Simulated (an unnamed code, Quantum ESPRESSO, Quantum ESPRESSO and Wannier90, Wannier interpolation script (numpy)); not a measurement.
# free-standing triangular Ir monolayer, spacing 2.74 A: intrinsic Hall effects

How large a transverse current does the Berry curvature of free-standing triangular Ir monolayer, spacing 2.74 A drive, and how does it follow the filling?

Main program and level: Quantum ESPRESSO and Wannier90; PBE, plane waves, spinors with spin–orbit coupling; Wannier interpolation.

**1. Set-up**

The cell holds 1 atom: 1 Ir. Cell: a = 2.740 Å, b = 2.740 Å, c = 14.000 Å, α = 90.0°, β = 90.0°, γ = 120.0°. model lattice. Vacuum lies along c.

As a file:

```cif
data_structure
_symmetry_space_group_name_H-M 'P 1'
_symmetry_Int_Tables_number 1
_cell_length_a 2.7400
_cell_length_b 2.7400
_cell_length_c 14.0000
_cell_angle_alpha 90.000
_cell_angle_beta 90.000
_cell_angle_gamma 120.000
_cell_volume 91.02
loop_
_atom_site_label
_atom_site_type_symbol
_atom_site_fract_x
_atom_site_fract_y
_atom_site_fract_z
_atom_site_occupancy
Ir1 Ir 0.00000 0.00000 0.50000 1
```

 

**2. The state with spin–orbit coupling**

Anomalous and spin Hall currents need spin–orbit coupling here, so the states are spinors from the start. The run fixes the density and the energy scale for the windows of the Wannier step. With the coupling on, the direction of the moments lowers the symmetry and decides which components may be finite.

Starting order: parallel moments, majority spin along (0.00, 0.00, 1.00).

Input file scf.in:

```
&control
  calculation = 'scf', prefix = 'w', outdir = './tmp', pseudo_dir = './pseudo'
/
&system
  ibrav = 0, nat = 1, ntyp = 1
  ecutwfc = 58
  occupations = 'smearing', smearing = 'gauss', degauss = 0.009996
  nbnd = 29
  noncolin = .true., lspinorb = .true.
  starting_magnetization(1) = 0.088, angle1(1) = 0.0000, angle2(1) = 0.0000
/
&electrons
  conv_thr = 1e-09, mixing_beta = 0.4, mixing_mode = 'local-TF', electron_maxstep = 100
/
CELL_PARAMETERS angstrom
 2.74000000 0.00000000 0.00000000
 -1.37000000 2.37291000 0.00000000
 0.00000000 0.00000000 14.00000000
ATOMIC_SPECIES
 Ir 1.0 Ir.upf
ATOMIC_POSITIONS crystal
 Ir 0.00000000 0.00000000 0.50000000
K_POINTS automatic
 9 9 1 0 0 0
```

Started as:

```sh
OMP_NUM_THREADS=1 mpirun -n 2 pw.x -nk 2 -in scf.in > scf.out
```

What it wrote:

```text
[excerpt: banner, timings and solver notes left out]
Program PWSCF v.7.5 starts
     bravais-lattice index     =            0
     lattice parameter (alat)  =       5.1778  a.u.
     unit-cell volume          =     614.2660 (a.u.)^3
     number of atoms/cell      =            1
     number of atomic types    =            1
     number of electrons       =        17.00
     number of Kohn-Sham states=           29
     kinetic-energy cutoff     =      58.0000  Ry
     charge density cutoff     =     232.0000  Ry
     scf convergence threshold =      1.0E-09
     mixing beta               =       0.4000
     number of iterations used =            8  local-TF  mixing
     Exchange-correlation= PBE
                           (   1   4   3   4   0   0   0)
     Noncollinear calculation with spin-orbit
     celldm(1)=   5.177850  celldm(2)=   0.000000  celldm(3)=   0.000000
     celldm(4)=   0.000000  celldm(5)=   0.000000  celldm(6)=   0.000000
     crystal axes: (cart. coord. in units of alat)
               a(1) = (   1.000000   0.000000   0.000000 )
               a(2) = (  -0.500000   0.866026   0.000000 )
               a(3) = (   0.000000   0.000000   5.109489 )
     reciprocal axes: (cart. coord. in units 2 pi/alat)
               b(1) = (  1.000000  0.577350 -0.000000 )
[... cut ...]
     estimated scf accuracy    <       0.00001008 Ry
     total magnetization       =     0.00     0.00     0.31 Bohr mag/cell
     absolute magnetization    =     0.39 Bohr mag/cell
     iteration #100     ecut=    58.00 Ry     beta= 0.40
     total energy              =    -230.57828022 Ry
     estimated scf accuracy    <       0.00000968 Ry
     total magnetization       =    -0.00    -0.00     0.31 Bohr mag/cell
     absolute magnetization    =     0.39 Bohr mag/cell
     End of self-consistent calculation
     convergence NOT achieved after 100 iterations: stopping
     XML data file, charge density
     Called by init_run:
     Called by electrons:
     Called by c_bands:
     Called by *egterg:
     Called by h_psi:
                                        0.00s GPU  (    2718 calls)
     General routines
     Parallel routines
=------------------------------------------------------------------------------=
   JOB DONE.
=------------------------------------------------------------------------------=
=------------------------------------------------------------------------------=
   JOB DONE.
=------------------------------------------------------------------------------=
```

Elapsed: 4.3 min, on 2 MPI ranks of Arm Neoverse V2, shared host.

The run stopped without converging, so none of its numbers is a property of the system.

**3. Summary of results**

```json
{"Hall conductivities": "none obtained"}
```

The self-consistent run didn't converge, so no Wannier model was built.

[Logs and program files are shortened in this print: banners, set-up blocks, solver, clock and traceback lines can be left out without a mark of their own.]

[Logs are printed without paths, hosts, clocks, repeated set-up lines and the standing remarks that a program may print on its own settings, such as how far it seeks lower states.]

[Hosts, paths, dates, database ids (printed as entryN), source tags and the programs' standing remarks are cut or masked in the printed files.]

[Where a cell is said to come from a database of computed structures, the database is the Materials Project.]

[Lattice constants of own cells that a recipe calls measured were typed without a cited source.]
